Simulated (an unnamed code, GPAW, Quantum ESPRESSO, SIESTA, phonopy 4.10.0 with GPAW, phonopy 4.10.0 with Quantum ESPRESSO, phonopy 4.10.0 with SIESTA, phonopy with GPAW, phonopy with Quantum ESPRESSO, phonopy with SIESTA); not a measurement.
# NaSrH3 (Pm-3m): zone-centre modes from displaced atoms

Is this structure of NaSrH3 (Pm-3m) stable at the zone centre, and do the programs agree?

Method: DFT LDA, scalar-relativistic, plane waves, PseudoDojo norm-conserving pseudopotentials (first level), in Quantum ESPRESSO 7.5.

Most raw output is cut from this account.

The structure was built from a prototype and need not be the compound's stable phase.

### Step 1. The structure

The structure is cubic, space group Pm-3m (No. 221). Conventional cell: a = 4.959 Å, b = 4.959 Å, c = 4.959 Å, α = 90.00°, β = 90.00°, γ = 90.00°. Nearest to Na lie 12 H at 3.51 Å. Sr has 6 H at 2.48 Å nearest. Nearest to H lie 2 Sr at 2.48 Å. Farther neighbours are not listed.

### Step 2. A probe with smearing

A cheap run with smearing and empty bands tells whether the crystal has a gap, which sets the smearing width and the k meshes later on.

This step: DFT LDA, scalar-relativistic, plane waves, PAW; PAW set soft_1 (unnamed code).

input.yaml

```yaml
crystal:
  lattice:
    - [4.9588, 0.0, 0.0]
    - [0.0, 4.9588, 0.0]
    - [0.0, 0.0, 4.9588]
  atoms:
    - { symbol: Na, position: [0.0, 0.0, 0.0] }
    - { symbol: Sr, position: [0.5, 0.5, 0.5] }
    - { symbol: H, position: [0.5, 0.5, 0.0] }
    - { symbol: H, position: [0.5, 0.0, 0.5] }
    - { symbol: H, position: [0.0, 0.5, 0.5] }
kpoints:
  mp_grid: { grid: [4, 4, 4] }
hamiltonian:
  xc: lda
  pseudopotentials: { kind: paw, paw: { folder: soft_1 }, xc_functional: pbe }
scf:
  occupations: { method: gaussian, width: 0.1 }
output:
  forces: true
  stress: true
  eigenvalues: true
```

Run with:

```bash
dft run input.yaml --threads 4 --pin off --max-ram 9216MiB --backend cpu --events-out ev --progress --plain --runs-dir out
```

Wall time 2.4 s (4 threads of Intel Xeon at 2.70GHz, shared host); peak memory 0.34 GiB; 2.4 s of CPU time.

Numbers from this step:

* pressure: -3.639 GPa
* gap on the k-mesh: 1.890 eV
* volume per atom: 24.39 Å³

A gap of 1.9 eV opens on this mesh, so the crystal is taken as an insulator; the start stands at -3.6 GPa.

### Step 3. The level's own cell, Quantum ESPRESSO LDA

A level has its own equilibrium cell, which is sought here; levels that aren't relaxed below take the first one's cell. Plane waves with PseudoDojo NC potentials: the basis doesn't move with the atoms and converges with the cutoff.

This step: DFT LDA, scalar-relativistic, plane waves, PseudoDojo norm-conserving pseudopotentials (Quantum ESPRESSO 7.5).

relax.py

```python
import os
import numpy as np
from ase.io import read, write
from ase.calculators.espresso import Espresso, EspressoProfile
from ase.constraints import FixSymmetry
from ase.optimize import BFGS
from ase.filters import FrechetCellFilter

def calculator(label):
    return Espresso(profile=EspressoProfile(command='mpirun -n 4 pw.x -nk 4', pseudo_dir=os.path.abspath('pseudo')), directory=label,
                    pseudopotentials={'Na': 'Na.upf', 'Sr': 'Sr.upf', 'H': 'H.upf'}, kpts=(6, 6, 6),
                    input_data=dict(ecutwfc=92.0, ecutrho=368.0, occupations='smearing', smearing='gaussian', degauss=0.002, conv_thr=1e-10,
                                    mixing_beta=0.7, electron_maxstep=200, tprnfor=True, tstress=True))

atoms = read('POSCAR')
atoms.set_constraint(FixSymmetry(atoms, symprec=1e-3))
atoms.calc = calculator('relax')
opt = BFGS(FrechetCellFilter(atoms), trajectory='relax.traj')
if not opt.run(fmax=0.002, steps=80):
    raise RuntimeError('relaxation not converged')
print('cell', atoms.cell.cellpar().round(4), 'volume per atom', round(atoms.get_volume() / len(atoms), 4))
```

POSCAR

```
Na Sr H 
 1.0000000000000000
     4.9588000000000001    0.0000000000000000    0.0000000000000000
     0.0000000000000000    4.9588000000000001    0.0000000000000000
     0.0000000000000000    0.0000000000000000    4.9588000000000001
 Na  Sr  H  
   1   1   3
Direct
  0.0000000000000000  0.0000000000000000  0.0000000000000000
  0.5000000000000000  0.5000000000000000  0.5000000000000000
  0.5000000000000000  0.5000000000000000  0.0000000000000000
  0.5000000000000000  0.0000000000000000  0.5000000000000000
  0.0000000000000000  0.5000000000000000  0.5000000000000000
```

Run with:

```bash
python relax.py
```

Relaxation path:

| step | energy less that of the first step (eV) | volume (Å³) |
| --- | --- | --- |
| 1 | 0.0000 | 121.94 |
| 2 | -0.0131 | 121.36 |
| 3 | -0.2673 | 107.63 |
| 4 | -0.3512 | 95.46 |
| 5 | -0.3517 | 96.29 |
| 6 | -0.3517 | 96.22 |

| conventional cell, symmetrised | before | after | change |
| --- | --- | --- | --- |
| a (Å) | 4.959 | 4.582 | -7.6 % |
| b (Å) | 4.959 | 4.582 | -7.6 % |
| c (Å) | 4.959 | 4.582 | -7.6 % |
| volume (Å³/atom) | 24.39 | 19.24 | -21.1 % |

Final coordinates:

```xyz
5
Lattice="4.5823 0.0000 0.0000 0.0000 4.5823 0.0000 0.0000 0.0000 4.5823" Properties=species:S:1:pos:R:3 pbc="T T T"
Na    0.0000    0.0000    0.0000
Sr    2.2912    2.2912    2.2912
H     2.2912    2.2912    0.0000
H     2.2912    0.0000    2.2912
H     0.0000    2.2912    2.2912
```

Worked out from the results:

```
volume per atom : 19.24 Å³
```

The cutoff is raised for this step, since the stress converges more slowly than the forces and a low one would shrink the cell.

### Step 4. Displaced cells, Quantum ESPRESSO LDA (own cell)

At the zone centre all cells move alike, so single atoms of the unit cell are moved, by 0.01 Å along the few directions that symmetry leaves unlike.

forces.py

```python
import os
import numpy as np
from ase.io import read, write
from ase.calculators.espresso import Espresso, EspressoProfile
from glob import glob

def calculator(label):
    return Espresso(profile=EspressoProfile(command='mpirun -n 4 pw.x -nk 4', pseudo_dir=os.path.abspath('pseudo')), directory=label,
                    pseudopotentials={'Na': 'Na.upf', 'Sr': 'Sr.upf', 'H': 'H.upf'}, kpts=(6, 6, 6),
                    input_data=dict(ecutwfc=76.0, ecutrho=304.0, occupations='smearing', smearing='gaussian', degauss=0.002, conv_thr=1e-10,
                                    mixing_beta=0.7, electron_maxstep=200, tprnfor=True, tstress=False))

forces = []
for name in sorted(glob('POSCAR-*')):
    atoms = read(name, format='vasp')
    atoms.calc = calculator(name.replace('POSCAR', 'disp'))
    forces.append(atoms.get_forces())
    print(name, 'energy', round(atoms.get_potential_energy(), 6), 'eV  largest force', round(float(abs(forces[-1]).max()), 5), 'eV/A', flush=True)
np.save('forces.npy', np.array(forces))
```

POSCAR

```
Na Sr H 
 1.0000000000000000
     4.5823277999999990    0.0000000000000000    0.0000000000000000
     0.0000000000000000    4.5823277999999990    0.0000000000000000
     0.0000000000000000    0.0000000000000000    4.5823277999999990
 Na  Sr  H  
   1   1   3
Direct
  0.0000000000000000  0.0000000000000000  0.0000000000000000
  0.5000000000000000  0.5000000000000000  0.5000000000000000
  0.5000000000000000  0.5000000000000000  0.0000000000000000
  0.5000000000000000  0.0000000000000000  0.5000000000000000
  0.0000000000000000  0.5000000000000000  0.5000000000000000
```

displace.py

```python
import phonopy
from phonopy.interface.calculator import read_crystal_structure, write_supercells_with_displacements

cell, info = read_crystal_structure('POSCAR', interface_mode='vasp')
ph = phonopy.Phonopy(cell, supercell_matrix=[1, 1, 1], primitive_matrix='P')
ph.generate_displacements(distance=0.01)
write_supercells_with_displacements('vasp', ph.supercell, ph.supercells_with_displacements)
ph.save('phonopy_disp.yaml')
print(len(ph.supercells_with_displacements), 'displaced supercells of', len(ph.supercell), 'atoms')
```

Run with:

```bash
python displace.py
python forces.py
```

The largest force components lie between 0.0086 and 0.069 eV/Å.

### Step 5. Force constants by phonopy, Quantum ESPRESSO LDA (own cell)

Forces over shifts give the constants, symmetry fills in the rest, and the drift of the forces is removed so that the acoustic modes vanish at Γ.

phonons.py

```python
import numpy as np
import phonopy

ph = phonopy.load('phonopy_disp.yaml', produce_fc=False, is_nac=False)
f = np.load('forces.npy')
ph.forces = f - f.mean(axis=1, keepdims=True)
ph.produce_force_constants()
ph.symmetrize_force_constants()
ph.run_qpoints([[0, 0, 0]])
print('THz', np.round(ph.qpoints.frequencies[0], 3))
ph.set_irreps([0, 0, 0], degeneracy_tolerance=0.05)
ph.show_irreps()
```

Run with:

```bash
python phonons.py
```

Worked out from the results:

```yaml
highest_optical_zone_centre_mode_no_lo_to_term: 1290 cm⁻¹
lowest_optical_zone_centre_mode: -387.0 cm⁻¹
```

No LO-TO term; unit eigenvectors of the mass-weighted matrix. Modes at Γ, with each element's share of the kinetic energy (negative means imaginary):

| mode | frequency (cm⁻¹) | symmetry | Na % | Sr % | H % |
| --- | --- | --- | --- | --- | --- |
| 1 | -387.0 | T2u | 0 | 0 | 100 |
| 2 | -387.0 | T2u | 0 | 0 | 100 |
| 3 | -387.0 | T2u | 0 | 0 | 100 |
| 4 | -315.7 | T1u | 20 | 1 | 79 |
| 5 | -315.7 | T1u | 20 | 1 | 79 |
| 6 | -315.7 | T1u | 20 | 1 | 79 |
| 7 | 0.0 | T1u | 20 | 77 | 3 |
| 8 | 0.0 | T1u | 20 | 77 | 3 |
| 9 | 0.0 | T1u | 20 | 77 | 3 |
| 10 | 169.7 | T1u | 60 | 21 | 19 |
| 11 | 169.7 | T1u | 60 | 21 | 19 |
| 12 | 169.7 | T1u | 60 | 21 | 19 |
| 13 | 1290.0 | T1u | 0 | 1 | 99 |
| 14 | 1290.0 | T1u | 0 | 1 | 99 |
| 15 | 1290.0 | T1u | 0 | 1 | 99 |

Displacements in mode 1 (-387.0 cm⁻¹), the largest set to 1:
```
Na1  0.00  0.00  0.00
Sr2  0.00  0.00  0.00
H3  -0.11  1.00  0.00
H4   0.11  0.00 -0.97
H5   0.00 -1.00  0.97
```

Displacements in mode 10 (169.7 cm⁻¹), the largest set to 1:
```
Na1 -0.01  0.52 -0.13
Sr2  0.00 -0.16  0.04
H3  -0.01  1.00  0.02
H4  -0.01 -0.08 -0.25
H5   0.00  1.00 -0.25
```

The lowest optical mode at Γ is imaginary, 387i cm⁻¹.

### Step 6. Forces on displaced atoms, SIESTA LDA TZP

Strictly confined atomic orbitals (TZP) keep the basis small; forces then carry an error of the basis and a ripple from the real-space grid.

This step: DFT LDA, numerical atomic orbitals (TZP), PseudoDojo norm-conserving pseudopotentials converted to PSML (SIESTA 5.4.2).

forces.py

```python
import os
import numpy as np
from ase.io import read, write
from ase.units import Rydberg
from ase.calculators.siesta import Siesta
from ase.calculators.siesta.parameters import Species
from glob import glob

def calculator(label):
    return Siesta(label='siesta', directory=label, command='mpirun -n 4 siesta < PREFIX.fdf > PREFIX.out', xc='PW92', basis_set='TZP',
                  energy_shift=0.005 * Rydberg, mesh_cutoff=800 * Rydberg, spin='non-polarized', pseudo_path=os.path.abspath('pseudo'), symlink_pseudos=True,
                  species=[Species(symbol=e, basis_set='TZP', pseudopotential=e + '.psml') for e in ['Na', 'Sr', 'H']],
                  fdf_arguments={'kgrid.MonkhorstPack': ['6 0 0 0.0', '0 6 0 0.0', '0 0 6 0.0'], 'SCF.DM.Tolerance': 1e-6, 'MaxSCFIterations': 200, 'SCF.MustConverge': True,
                                 'ElectronicTemperature': '0.01 eV', 'SCF.Mixer.Weight': 0.2, 'SCF.Mixer.History': 8, 'Diag.ParallelOverK': True,
                                 'Grid.CellSampling': ['0.5 0.5 0.0', '0.5 0.0 0.5', '0.0 0.5 0.5']})

forces = []
for name in sorted(glob('POSCAR-*')):
    atoms = read(name, format='vasp')
    atoms.calc = calculator(name.replace('POSCAR', 'disp'))
    forces.append(atoms.get_forces())
    print(name, 'energy', round(atoms.get_potential_energy(), 6), 'eV  largest force', round(float(abs(forces[-1]).max()), 5), 'eV/A', flush=True)
np.save('forces.npy', np.array(forces))
```

POSCAR is that of step 4.

displace.py is that of step 4.

Run with:

```bash
python displace.py
python forces.py
```

Worked out from the results:

```
net force left over, by displaced cell : 4.00e-5, 3.20e-4, 3.00e-5 eV/Å
```

The largest force components lie between 0.0090 and 0.089 eV/Å.

### Step 7. Force constants by phonopy, SIESTA LDA TZP

phonons.py is that of step 5.

Run with:

```bash
python phonons.py
```

Numbers from this step:

```yaml
highest_optical_zone_centre_mode_no_lo_to_term: 1502 cm⁻¹
lowest_optical_zone_centre_mode: -335.0 cm⁻¹
```

No LO-TO term; unit eigenvectors of the mass-weighted matrix. The modes at Γ (shares of kinetic energy by element, %) (negative means imaginary):

| mode | frequency (cm⁻¹) | symmetry | Na % | Sr % | H % |
| --- | --- | --- | --- | --- | --- |
| 1 | -335.0 | T2u | 0 | 0 | 100 |
| 2 | -335.0 | T2u | 0 | 0 | 100 |
| 3 | -335.0 | T2u | 0 | 0 | 100 |
| 4 | -267.9 | T1u | 32 | 3 | 66 |
| 5 | -267.9 | T1u | 32 | 3 | 66 |
| 6 | -267.9 | T1u | 32 | 3 | 66 |
| 7 | 0.0 | T1u | 20 | 77 | 3 |
| 8 | 0.0 | T1u | 20 | 77 | 3 |
| 9 | 0.0 | T1u | 20 | 77 | 3 |
| 10 | 206.6 | T1u | 48 | 19 | 33 |
| 11 | 206.6 | T1u | 48 | 19 | 33 |
| 12 | 206.6 | T1u | 48 | 19 | 33 |
| 13 | 1502.3 | T1u | 0 | 1 | 99 |
| 14 | 1502.3 | T1u | 0 | 1 | 99 |
| 15 | 1502.3 | T1u | 0 | 1 | 99 |

Displacements in mode 3 (-335.0 cm⁻¹), the largest set to 1:
```
Na1  0.00  0.00  0.00
Sr2  0.00  0.00  0.00
H3   0.00 -0.47  0.00
H4   0.00  0.00  1.00
H5   0.00  0.47 -1.00
```

Displacements in mode 5 (-267.9 cm⁻¹), the largest set to 1:
```
Na1  0.00 -0.21 -0.03
Sr2  0.00  0.03  0.01
H3   0.00  1.00  0.01
H4   0.00  0.09  0.17
H5   0.00  1.00  0.17
```

The highest optical mode goes from 1290 cm⁻¹ in the first level to 1502 cm⁻¹ in the same cell.

### Step 8. Side by side: Quantum ESPRESSO LDA PseudoDojo 76 (own cell) and SIESTA LDA TZP

Both runs label their modes, so like is set beside like.

Numbers from this step:

| Property | Result |
| --- | --- |
| root-mean-square difference | 113.4 cm⁻¹ |
| largest difference | 212.3 cm⁻¹ |

Optical modes, paired by symmetry label. Frequencies side by side, by row:

| q (reciprocal lattice) | mode | Quantum ESPRESSO LDA PseudoDojo 76 (own cell) (cm⁻¹) | SIESTA LDA TZP (cm⁻¹) |
| --- | --- | --- | --- |
| 0 0 0 | 1 | -387 | -335 |
| 0 0 0 | 2 | -387 | -335 |
| 0 0 0 | 3 | -387 | -335 |
| 0 0 0 | 4 | -315.7 | -267.9 |
| 0 0 0 | 5 | -315.7 | -267.9 |
| 0 0 0 | 6 | -315.7 | -267.9 |
| 0 0 0 | 10 | 169.7 | 206.6 |
| 0 0 0 | 11 | 169.7 | 206.6 |
| 0 0 0 | 12 | 169.7 | 206.6 |
| 0 0 0 | 13 | 1290 | 1502 |
| 0 0 0 | 14 | 1290 | 1502 |
| 0 0 0 | 15 | 1290 | 1502 |

The largest difference on the solved modes is 212.3 cm⁻¹, 16 % of the first level's highest frequency, on a mode that goes from 1290 to 1502 cm⁻¹.

### Step 9. Displaced cells, GPAW LDA dzp

Atomic orbitals (dzp) on a grid make a smaller and less complete basis than plane waves.

This step: DFT LDA, scalar-relativistic, numerical atomic orbitals (dzp), GPAW PAW setups (GPAW 26.7.0).

forces.py

```python
import os
import numpy as np
from ase.io import read, write
from gpaw import GPAW, FermiDirac
from glob import glob
from ase.parallel import parprint, world

def calculator(label):
    return GPAW(mode='lcao', basis='dzp', h=0.14, xc='LDA', kpts={'size': (6, 6, 6), 'gamma': True},
                occupations=FermiDirac(0.01), convergence={'density': 1e-7}, maxiter=200, txt=label + '.txt')

forces = []
for name in sorted(glob('POSCAR-*')):
    atoms = read(name, format='vasp')
    atoms.calc = calculator(name.replace('POSCAR', 'disp'))
    forces.append(atoms.get_forces())
    parprint(name, 'energy', round(atoms.get_potential_energy(), 6), 'eV  largest force', round(float(abs(forces[-1]).max()), 5), 'eV/A', flush=True)
if world.rank == 0:
    np.save('forces.npy', np.array(forces))
```

POSCAR is that of step 6.

displace.py is that of step 6.

Run with:

```bash
python displace.py
mpirun -n 4 gpaw python forces.py
```

Worked out from the results:

```
net force left over, by displaced cell : 1.40e-4, 0.00305, 0.00569 eV/Å
```

The largest force components lie between 0.0086 and 0.073 eV/Å.

### Step 10. From forces to phonons, GPAW LDA dzp

phonons.py is that of step 7.

Run with:

```bash
python phonons.py
```

Worked out from the results:

```
highest optical zone-centre mode (no LO-TO term) : 1361 cm⁻¹
lowest optical zone-centre mode                  : -208.2 cm⁻¹
```

No LO-TO term; unit eigenvectors of the mass-weighted matrix. Modes at Γ, with each element's share of the kinetic energy (negative means imaginary):

| mode | frequency (cm⁻¹) | symmetry | Na % | Sr % | H % |
| --- | --- | --- | --- | --- | --- |
| 1 | -208.2 | T1u | 48 | 6 | 46 |
| 2 | -208.2 | T1u | 48 | 6 | 46 |
| 3 | -208.2 | T1u | 48 | 6 | 46 |
| 4 | 0.0 | T1u | 20 | 77 | 3 |
| 5 | 0.0 | T1u | 20 | 77 | 3 |
| 6 | 0.0 | T1u | 20 | 77 | 3 |
| 7 | 215.1 | T2u | 0 | 0 | 100 |
| 8 | 215.1 | T2u | 0 | 0 | 100 |
| 9 | 215.1 | T2u | 0 | 0 | 100 |
| 10 | 247.3 | T1u | 31 | 16 | 53 |
| 11 | 247.3 | T1u | 31 | 16 | 53 |
| 12 | 247.3 | T1u | 31 | 16 | 53 |
| 13 | 1361.4 | T1u | 0 | 1 | 99 |
| 14 | 1361.4 | T1u | 0 | 1 | 99 |
| 15 | 1361.4 | T1u | 0 | 1 | 99 |

The highest optical mode goes from 1290 cm⁻¹ in the first level to 1361 cm⁻¹ in the same cell.

### Step 11. The two compared: Quantum ESPRESSO LDA PseudoDojo 76 (own cell) and GPAW LDA dzp

Worked out from the results:

| Property | Result |
| --- | --- |
| root-mean-square difference | 310.3 cm⁻¹ |
| largest difference | 602.1 cm⁻¹ |

Optical modes, paired by symmetry label. Frequencies side by side, by row:

| q (reciprocal lattice) | mode | Quantum ESPRESSO LDA PseudoDojo 76 (own cell) (cm⁻¹) | GPAW LDA dzp (cm⁻¹) |
| --- | --- | --- | --- |
| 0 0 0 | 1 | -387 | 215.1 |
| 0 0 0 | 2 | -387 | 215.1 |
| 0 0 0 | 3 | -387 | 215.1 |
| 0 0 0 | 4 | -315.7 | -208.2 |
| 0 0 0 | 5 | -315.7 | -208.2 |
| 0 0 0 | 6 | -315.7 | -208.2 |
| 0 0 0 | 10 | 169.7 | 247.3 |
| 0 0 0 | 11 | 169.7 | 247.3 |
| 0 0 0 | 12 | 169.7 | 247.3 |
| 0 0 0 | 13 | 1290 | 1361 |
| 0 0 0 | 14 | 1290 | 1361 |
| 0 0 0 | 15 | 1290 | 1361 |

The largest difference on the solved modes is 602.1 cm⁻¹, 47 % of the first level's highest frequency, on a mode that goes from 387i to 215 cm⁻¹.

### Step 12. The ladder

Results are set side by side.

Optical modes at the zone centre, no LO-TO term. Levels:

| level | volume (Å³/atom) | highest (cm⁻¹) | median (cm⁻¹) | lowest optical (cm⁻¹) | imaginary modes |
| --- | --- | --- | --- | --- | --- |
| Quantum ESPRESSO LDA PseudoDojo 76 (own cell) | 19.24 | 1290 | -73 | -387 | 6 |
| SIESTA LDA TZP | 19.24 | 1502 | -30.6 | -335 | 6 |
| GPAW LDA dzp | 19.24 | 1361 | 231.2 | -208.2 | 3 |

The highest mode spans 1290.0 to 1502.3 cm⁻¹ over the rows.

### Step 13. What came out

```
space group after relaxation                                                   : Pm-3m
highest and lowest optical mode, Quantum ESPRESSO LDA PseudoDojo 76 (own cell) : 1290 and -387 cm⁻¹
highest and lowest optical mode, SIESTA LDA TZP                                : 1502 and -335 cm⁻¹
highest and lowest optical mode, GPAW LDA dzp                                  : 1361 and -208 cm⁻¹
highest optical zone-centre mode (no LO-TO term) (first level)                 : 1290 cm⁻¹
```

**Reading.** With Quantum ESPRESSO LDA the optical modes of NaSrH3 at the zone centre run from 387i to 1290 cm⁻¹, so the structure is a saddle point at this level. Without the LO-TO term the highest polar mode is the transverse one. In the first level's cell, SIESTA LDA TZP misses Quantum ESPRESSO LDA PseudoDojo 76 by 8.8 %, and GPAW LDA dzp, the farthest, misses it by 24 % of its highest frequency (root mean square). SIESTA LDA TZP and GPAW LDA dzp stand 22 % apart by the same measure. Imaginary modes count as negative numbers here; near zero a small change of the force constants moves a frequency far, so these shares overstate differences in soft modes and another measure could rank the levels otherwise. Every level has imaginary modes at the zone centre, so this structure is a saddle point. No LO-TO term was added to the displaced-cell results, so polar modes near Γ lack their splitting. These are harmonic frequencies at zero temperature: anharmonic shifts and linewidths and thermal expansion are left out. The unnamed code's run uses PAW files made for PBE under another functional. The structure is a hypothetical one, built on a prototype.

[Host names and launcher messages were left out of these logs when they were recorded.]

[Logs are printed without paths, hosts, clocks, repeated set-up lines and the standing remarks that a program may print on its own settings, such as how far it seeks lower states.]

[Hosts, paths, dates, database ids (printed as entryN), source tags and the programs' standing remarks are cut or masked in the printed files.]
